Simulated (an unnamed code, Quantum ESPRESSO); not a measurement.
# Na3SeI (Pm-3m): Raman and infrared activity, part 2 of 3

Which lines does Na3SeI (Pm-3m) show in Raman and infrared spectra?

Quantum ESPRESSO 8.0 development, patched; DFT LDA, scalar-relativistic, plane waves, PseudoDojo norm-conserving pseudopotentials.

So far. Step 2 (A probe with smearing): A gap of 1.9 eV opens on this mesh, so the crystal is taken as an insulator; the start stands at -2.6 GPa. Step 4 (Ground state): The cell stands at 0.001 GPa, close enough for phonons. The relaxed cell has a = 5.329 Å (conventional setting).

The structure was built from a prototype and need not be the compound's stable phase.

**5. Zone-centre response**

At q = 0 one unit cell holds all displacements; symmetry groups them into irreducible representations that are solved one by one. The response to a field gives ε∞ and the Born charges, which polar modes need. Third-order response adds the Raman tensors.

Input file ph.in:

```
phonons
&INPUTPH
  prefix = 'x'
  outdir = './tmp'
  fildyn = 'g.dyn'
  tr2_ph = 1.0d-18
  epsil  = .true.
  lraman = .true.
  elop   = .true.
/
0.000000000000 0.000000000000 0.000000000000
```

Launch:

```bash
OMP_NUM_THREADS=1 mpirun -n 4 ph.x -nk 4 -in ph.in > ph.out
```

The log of the run:

```text
[banners, grids, parts of the stress and lines that vanish by symmetry left out]
[banner, memory and clock lines left out]
Program PHONON v.8.0dev

[...]
(   1q-points):
[...]
Exchange-correlation= PW
                           (   1   4   0   0   0   0   0)
[...]
kinetic-energy cut-off    =      88.0000  Ry
     charge density cut-off    =     352.0000  Ry
     convergence threshold     =      1.0E-18
[...]
Exchange-correlation= PW
                           (   1   4   0   0   0   0   0)
[...]
q = (   0.0000000   0.0000000   0.0000000 )
     49 Sym.Ops. (with q -> -q+G )
     G cutoff =  904.2676  ( 113801 G-vectors)     FFT grid: ( 64, 64, 64)
     number of k points=    10
[...]
Mode symmetry, O_h (m-3m)  point group:
[...]
Dielectric constant
[...]
End of electric fields calculation
          Dielectric constant in cartesian axis
          (       3.768935355       0.000000000       0.000000000 )
          (       0.000000000       3.768935355       0.000000000 )
          (       0.000000000       0.000000000       3.768935355 )
          Effective charges (d Force / dE) in cartesian axis without acoustic sum rule applied (asr)
           atom    1  I     Mean Z*:       -1.45620
      Ex  (       -1.45620        0.00000        0.00000 )
      Ey  (        0.00000       -1.45620        0.00000 )
      Ez  (        0.00000        0.00000       -1.45620 )
           atom    2  Se    Mean Z*:       -1.76045
      Ex  (       -1.76045        0.00000        0.00000 )
      Ey  (        0.00000       -1.76045        0.00000 )
      Ez  (        0.00000        0.00000       -1.76045 )
           atom    3  Na    Mean Z*:        1.06588
      Ex  (        1.03805        0.00000        0.00000 )
      Ey  (        0.00000        1.03805        0.00000 )
      Ez  (        0.00000        0.00000        1.12155 )
           atom    4  Na    Mean Z*:        1.06588
      Ex  (        1.03805        0.00000        0.00000 )
      Ey  (        0.00000        1.12155        0.00000 )
      Ez  (        0.00000        0.00000        1.03805 )
           atom    5  Na    Mean Z*:        1.06588
      Ex  (        1.12155        0.00000        0.00000 )
      Ey  (        0.00000        1.03805        0.00000 )
      Ez  (        0.00000        0.00000        1.03805 )
          Effective charges Sum: Mean:       -0.01899
[...]
Effective charges (d Force / dE) in cartesian axis with asr applied:
           atom    1  I     Mean Z*:       -1.45240
[...]
atom    2  Se    Mean Z*:       -1.75665
[...]
atom    3  Na    Mean Z*:        1.06968
[...]
atom    4  Na    Mean Z*:        1.06968
[...]
atom    5  Na    Mean Z*:        1.06968
[...]
Dielectric constant from finite-differences
          (       3.768879533       0.000000000       0.000000000 )
          (       0.000000000       3.768879533       0.000000000 )
          (       0.000000000       0.000000000       3.768879533 )
[...]
(       0.000000000       0.000000000       0.000000000 )
          (       0.000000000       0.000000000      -0.000000000 )
          (       0.000000000      -0.000000000       0.000000000 )
          (       0.000000000       0.000000000       0.000000000 )
          (       0.000000000       0.000000000       0.000000000 )
          (       0.000000000       0.000000000       0.000000000 )
          (       0.000000000      -0.000000000       0.000000000 )
          (      -0.000000000       0.000000000       0.000000000 )
[...]
(       0.000000000       0.000000000       0.000000000 )
          (      -0.000000000       0.000000000       0.000000000 )
          (       0.000000000      -0.000000000       0.000000000 )
          (      -0.000000000       0.000000000       0.000000000 )
          (       0.000000000       0.000000000       0.000000000 )
[...]
Representation #   1 modes #   1   2   3
[...]
End of self-consistent calculation
     Convergence has been achieved
     Representation #   2 modes #   4   5   6
[...]
End of self-consistent calculation
     Convergence has been achieved
     Representation #   3 modes #   7   8   9
[...]
End of self-consistent calculation
     Convergence has been achieved
     Representation #   4 modes #  10  11  12
[...]
End of self-consistent calculation
     Convergence has been achieved
     Representation #   5 modes #  13  14  15
[...]
End of self-consistent calculation
     Convergence has been achieved
[...]
Dielectric constant in cartesian axis
          (       3.768935355       0.000000000       0.000000000 )
          (       0.000000000       3.768935355       0.000000000 )
          (       0.000000000       0.000000000       3.768935355 )
          Effective charges (d Force / dE) in cartesian axis without acoustic sum rule applied (asr)
           atom    1  I     Mean Z*:       -1.45620
      Ex  (       -1.45620        0.00000        0.00000 )
      Ey  (        0.00000       -1.45620        0.00000 )
      Ez  (        0.00000        0.00000       -1.45620 )
           atom    2  Se    Mean Z*:       -1.76045
      Ex  (       -1.76045        0.00000        0.00000 )
      Ey  (        0.00000       -1.76045        0.00000 )
      Ez  (        0.00000        0.00000       -1.76045 )
           atom    3  Na    Mean Z*:        1.06588
      Ex  (        1.03805        0.00000        0.00000 )
      Ey  (        0.00000        1.03805        0.00000 )
      Ez  (        0.00000        0.00000        1.12155 )
           atom    4  Na    Mean Z*:        1.06588
      Ex  (        1.03805        0.00000        0.00000 )
      Ey  (        0.00000        1.12155        0.00000 )
      Ez  (        0.00000        0.00000        1.03805 )
           atom    5  Na    Mean Z*:        1.06588
      Ex  (        1.12155        0.00000        0.00000 )
      Ey  (        0.00000        1.03805        0.00000 )
      Ez  (        0.00000        0.00000        1.03805 )
          Effective charges Sum: Mean:       -0.01899
[...]
Effective charges (d Force / dE) in cartesian axis with asr applied:
           atom    1  I     Mean Z*:       -1.45240
[...]
atom    2  Se    Mean Z*:       -1.75665
[...]
atom    3  Na    Mean Z*:        1.06968
[...]
atom    4  Na    Mean Z*:        1.06968
[...]
atom    5  Na    Mean Z*:        1.06968
[...]
q = (    0.000000000   0.000000000   0.000000000 )
[...]
freq (    1) =      -1.238683 [THz] =     -41.318034 [cm-1]
     freq (    2) =      -1.238683 [THz] =     -41.318034 [cm-1]
     freq (    3) =      -1.238683 [THz] =     -41.318034 [cm-1]
     freq (    4) =      -1.014902 [THz] =     -33.853472 [cm-1]
     freq (    5) =      -1.014902 [THz] =     -33.853472 [cm-1]
     freq (    6) =      -1.014902 [THz] =     -33.853472 [cm-1]
     freq (    7) =       0.273439 [THz] =       9.120956 [cm-1]
     freq (    8) =       0.273439 [THz] =       9.120956 [cm-1]
     freq (    9) =       0.273439 [THz] =       9.120956 [cm-1]
     freq (   10) =       2.184832 [THz] =      72.878149 [cm-1]
     freq (   11) =       2.184832 [THz] =      72.878149 [cm-1]
     freq (   12) =       2.184832 [THz] =      72.878149 [cm-1]
     freq (   13) =       8.973319 [THz] =     299.317708 [cm-1]
     freq (   14) =       8.973319 [THz] =     299.317708 [cm-1]
     freq (   15) =       8.973319 [THz] =     299.317708 [cm-1]
[...]
Mode symmetry, O_h (m-3m)  point group:
     freq (   1-   3) =        -41.3  [cm-1]   --> T_1u G_15  G_4- I
     freq (   4-   6) =        -33.9  [cm-1]   --> T_2u G_25  G_5-
     freq (   7-   9) =          9.1  [cm-1]   --> T_1u G_15  G_4- I
     freq (  10-  12) =         72.9  [cm-1]   --> T_1u G_15  G_4- I
     freq (  13-  15) =        299.3  [cm-1]   --> T_1u G_15  G_4- I
```

Hardware: 4 MPI ranks of Arm Neoverse V1, shared host.

Read from the output:

| Quantity | Value |
| --- | --- |
| miss of the charge sum rule | 0.01900 e |
| largest acoustic frequency at the zone centre before the sum rule | 9.12 cm⁻¹ |
| highest optical zone-centre mode (no LO-TO term) | 299.3 cm⁻¹ |
| lowest optical zone-centre mode | -41.32 cm⁻¹ |
| mean high-frequency dielectric constant | 3.769 |
| largest Born charge in size (third of the trace) | 1.760 e |

Born charge (rows field, columns displacement), before the sum rule (e), principal values of the symmetric part by kind of site:

```tsv
atom	atoms with these values	low	middle	high	mean
I1	1	-1.46	-1.46	-1.46	-1.46
Se2	1	-1.76	-1.76	-1.76	-1.76
Na3	3	1.04	1.04	1.12	1.07
```

In full for Na3:

```
1.04 0.00 0.00
0.00 1.04 0.00
0.00 0.00 1.12
```

High-frequency dielectric tensor:

```
3.77 0.00 0.00
0.00 3.77 0.00
0.00 0.00 3.77
```

The acoustic modes at Γ come out as far as 9.1 cm⁻¹ from zero, where they should vanish, a small numerical error; the Born charges miss their sum rule by 0.019 e, which is good. The lowest optical mode is imaginary, 41i cm⁻¹, an instability at this level and on this k mesh.

**6. Modes with the sum rule**

A rigid shift of the crystal must cost nothing, but grids and finite bases break this; the acoustic sum rule is imposed before the matrix is diagonalised again. With Born charges the intensities follow; a static dielectric tensor has no meaning with imaginary modes.

Input file dynmat.in:

```
&INPUT
  fildyn = 'g.dyn'
  asr    = 'simple'
  fileig = 'dynmat.eig'
  lperm  = .true.
/
```

Launch:

```bash
dynmat.x -in dynmat.in > dynmat.out
```

The log of the run:

```text
[banner, memory and clock lines left out]
Program DYNMAT v.8.0dev

     Reading Dynamical Matrix from file g.dyn
     ...Force constants read
     ...epsilon and Z* read
     ...Raman cross sections read
     A direction for q was not specified:TO-LO splitting will be absent

     Polarizability (A^3 units)
     multiply by 0.520027 for Clausius-Mossotti correction (not under assume_isolated = 'mt')
        33.348588    0.000000    0.000000
         0.000000   33.348588    0.000000
         0.000000    0.000000   33.348588

     IR activities are in (D/A)^2/amu units

# mode   [cm-1]    [THz]      IR
    1    -43.56   -1.3060    2.4530
    2    -43.56   -1.3060    2.4530
    3    -43.56   -1.3060    2.4530
    4    -38.10   -1.1421    0.0000
    5    -38.10   -1.1421    0.0000
    6    -38.10   -1.1421    0.0000
    7     -0.00   -0.0000    0.0000
    8      0.00    0.0000    0.0000
    9      0.00    0.0000    0.0000
   10     72.25    2.1661    0.4611
   11     72.25    2.1661    0.4611
   12     72.25    2.1661    0.4611
   13    298.88    8.9602    1.8204
   14    298.88    8.9602    1.8204
   15    298.88    8.9602    1.8204

Electronic dielectric permittivity tensor (relative, adimensional)
         3.768935    0.000000    0.000000
         0.000000    3.768935    0.000000
         0.000000    0.000000    3.768935

 ... with zone-center polar mode contributions
         5.300804   -0.000000    0.000000
        -0.000000    5.300804    0.000000
         0.000000    0.000000    5.300804

[end of the log left out, with the tail of the file of modes that dynmat.x writes under the same name]
```

Read from the output:

```yaml
highest_optical_zone_centre_mode_no_lo_to_term: 298.9 cm⁻¹
lowest_optical_zone_centre_mode: -43.56 cm⁻¹
```

Unit eigenvectors of the mass-weighted matrix after the sum rule; no LO-TO term. The modes at Γ (shares of kinetic energy by element, %) (negative means imaginary):

```tsv
mode	frequency (cm⁻¹)	I %	Se %	Na %
1	-43.6	34	1	65
2	-43.6	34	1	65
3	-43.6	34	1	65
4	-38.1	0	0	100
5	-38.1	0	0	100
6	-38.1	0	0	100
7	0.0	46	29	25
8	0.0	46	29	25
9	0.0	46	29	25
10	72.2	20	51	29
11	72.2	20	51	29
12	72.2	20	51	29
13	298.9	0	19	81
14	298.9	0	19	81
15	298.9	0	19	81
```

Displacements in mode 2 (-43.6 cm⁻¹), the largest set to 1:
```
I1  -0.01 -0.02  0.44
Se2  0.00  0.00 -0.08
Na3  0.01  0.05 -0.16
Na4  0.01  0.01 -1.00
Na5  0.00  0.05 -1.00
```

Displacements in mode 4 (-38.1 cm⁻¹), the largest set to 1:
```
I1   0.00  0.00  0.00
Se2  0.00  0.00  0.00
Na3  0.02 -0.03  0.00
Na4 -0.02  0.00  1.00
Na5  0.00  0.03 -1.00
```

Degenerate modes summed, no LO-TO term; imaginary modes left out. Lines of the infrared spectrum (strongest = 100):

```tsv
position (cm⁻¹)	lines merged	IR intensity, relative
72	3	25
299	3	100
```

The rule also moves an optical mode by 4.2 cm⁻¹.

**7. Sum rules set otherwise: a sum rule for molecules or wires on a crystal**

This rule also removes rotations, which suits molecules and not a crystal; it is tried to see the harm.

Input file dynmat.in:

```
&INPUT
  fildyn = 'g.dyn'
  asr    = 'zero-dim'
  fileig = 'dynmat.eig'
  lperm  = .true.
/
```

Launch:

```bash
dynmat.x -in dynmat.in > dynmat.out
```

The log of the run:

```text
[banner, memory and clock lines left out]
Program DYNMAT v.8.0dev

     Reading Dynamical Matrix from file g.dyn
     ...Force constants read
     ...epsilon and Z* read
     ...Raman cross sections read
     Warning: this looks like a crystal, not a molecule in a box: use asr = 'crystal'
     Acoustic Sum Rule: || Z*(ASR) - Z*(orig)|| =    1.470834E-02
     Acoustic Sum Rule: ||dyn(ASR) - dyn(orig)||=    3.272270E-02
     Message from routine dynmat:
     WARNING: the charges keep any dipole. Ignore the strengths of the modes set to zero; with q typed a rigid rotation may get a frequency
     A direction for q was not specified:TO-LO splitting will be absent

     Polarizability (A^3 units)
     multiply by 0.520027 for Clausius-Mossotti correction (not under assume_isolated = 'mt')
        33.348588    0.000000    0.000000
         0.000000   33.348588    0.000000
         0.000000    0.000000   33.348588

     IR activities are in (D/A)^2/amu units

# mode   [cm-1]    [THz]      IR
    1    -47.06   -1.4107    2.3430
    2    -47.06   -1.4107    2.3430
    3    -42.60   -1.2771    2.4330
    4     -0.00   -0.0000    0.0064
    5     -0.00   -0.0000    0.0086
    6     -0.00   -0.0000    0.0038
    7      0.00    0.0000    0.0000
    8      0.00    0.0000    0.0539
    9      0.00    0.0000    0.0560
   10     44.24    1.3262    0.4375
   11     44.24    1.3262    0.4375
   12     72.85    2.1841    0.4866
   13    296.72    8.8955    1.8897
   14    296.72    8.8955    1.8897
   15    299.23    8.9708    1.8148

Electronic dielectric permittivity tensor (relative, adimensional)
         3.768935    0.000000    0.000000
         0.000000    3.768935    0.000000
         0.000000    0.000000    3.768935

 ... with zone-center polar mode contributions
         6.596661   -0.625016   -0.625016
        -0.625016    6.596661   -0.625016
        -0.625016   -0.625016    6.596661

[end of the log left out, with the tail of the file of modes that dynmat.x writes under the same name]
```

The run ended normally, but on settings that are not sound.

The fault: a sum rule for molecules or wires on a crystal; 3 optical modes are projected out to zero frequency, as if they were rotations.

For a crystal the rule has to be 'simple' or 'crystal'.

Zone-centre frequencies as printed; negative means imaginary. Modes:

```tsv
mode	frequency (cm⁻¹)
1	-47.06
2	-47.06
3	-42.6
4	0
5	0
6	0
7	0
8	0
9	0
10	44.24
11	44.24
12	72.85
13	296.7
14	296.7
15	299.2
```

**8. The LO-TO splitting (1 0 0)**

A longitudinal polar mode sets up a macroscopic field that stiffens it; the term hangs on the direction from which q goes to zero.

Input file dynmat.in:

```
&INPUT
  fildyn = 'g.dyn'
  asr    = 'simple'
  fileig = 'dynmat.eig'
  q(1)   = 1.0
  q(2)   = 0.0
  q(3)   = 0.0
/
```

Launch:

```bash
dynmat.x -in dynmat.in > dynmat.out
```

The log of the run:

```text
[banner, memory and clock lines left out]
Program DYNMAT v.8.0dev

     Reading Dynamical Matrix from file g.dyn
     ...Force constants read
     ...epsilon and Z* read
     ...Raman cross sections read

     Polarizability (A^3 units)
     multiply by 0.520027 for Clausius-Mossotti correction (not under assume_isolated = 'mt')
        33.348588    0.000000    0.000000
         0.000000   33.348588    0.000000
         0.000000    0.000000   33.348588

     IR activities are in (D/A)^2/amu units

# mode   [cm-1]    [THz]      IR
    1    -43.56   -1.3060    2.4530
    2    -43.56   -1.3060    2.4530
    3    -38.10   -1.1421    0.0000
    4    -38.10   -1.1421    0.0000
    5    -38.10   -1.1421    0.0000
    6     -0.00   -0.0000    0.0000
    7     -0.00   -0.0000    0.0000
    8      0.00    0.0000    0.0000
    9     54.99    1.6485    0.3630
   10     72.25    2.1661    0.4611
   11     72.25    2.1661    0.4611
   12    101.69    3.0486    2.0879
   13    298.88    8.9602    1.8204
   14    298.88    8.9602    1.8204
   15    311.43    9.3365    2.2836

[end of the log left out, with the tail of the file of modes that dynmat.x writes under the same name]
```

This step gave:

```yaml
highest_mode_moved_by_the_lo_to_term: 311.4 cm⁻¹
```

Zone-centre frequencies as printed; negative means imaginary. Modes:

```tsv
mode	frequency (cm⁻¹)
1	-43.56
2	-43.56
3	-38.1
4	-38.1
5	-38.1
6	0
7	0
8	0
9	54.99
10	72.25
11	72.25
12	101.7
13	298.9
14	298.9
15	311.4
```

The field moves 3 modes; the highest of them now lies at 311 cm⁻¹, where the highest that moved away lay at 299.

[end of part 2 of 3]

[Host names and launcher messages were left out of these logs when they were recorded.]

[Logs are printed without paths, hosts, clocks, repeated set-up lines and the standing remarks that a program may print on its own settings, such as how far it seeks lower states.]

[Hosts, paths, dates, database ids (printed as entryN), source tags and the programs' standing remarks are cut or masked in the printed files.]
